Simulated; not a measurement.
```json
{"subject": "BiSb (model cell, started as NiAs type): relaxing the cell for a phonon run", "lattice_ang": [[4.2839, 0.0, 0.0], [-2.1419, 3.71, 0.0], [0.0, 0.0, 7.8863]], "atoms": [["Sb", 0.0, 0.0, 0.0], ["Sb", 0.0, 0.0, 0.5], ["Bi", 0.3333, 0.6667, 0.25], ["Bi", 0.6667, 0.3333, 0.75]], "method": "DFT PBEsol, scalar-relativistic, plane waves, PAW", "program": "unnamed code", "settings_of_one_run": "cutoff 420 eV, 12×12×6 k-mesh, Methfessel-Paxton occupations, smearing width 0.15 eV", "cost": "4 runs, 2.7 min in all on 4 threads of Arm Neoverse N1, shared host (the runs of this entry)", "notes": "The structure was built from a prototype and need not be the compound’s stable phase. Spin-orbit coupling is left out, which can matter for the heavy elements here. The starting cell was built on a prototype and not taken from a measurement, so the phase need not exist.", "results": {"space_group_after_relaxation_within_0p01_a": "P6_3/mmc", "lattice_constant_a": "4.284 Å", "lattice_constant_b": "4.284 Å", "lattice_constant_c": "7.886 Å", "volume_per_atom": "31.3 Å³"}}
```

[Logs are printed without paths, hosts, clocks, repeated set-up lines and the standing remarks that a program may print on its own settings, such as how far it seeks lower states.]

[Hosts, paths, dates, database ids (printed as entryN), source tags and the programs' standing remarks are cut or masked in the printed files.]
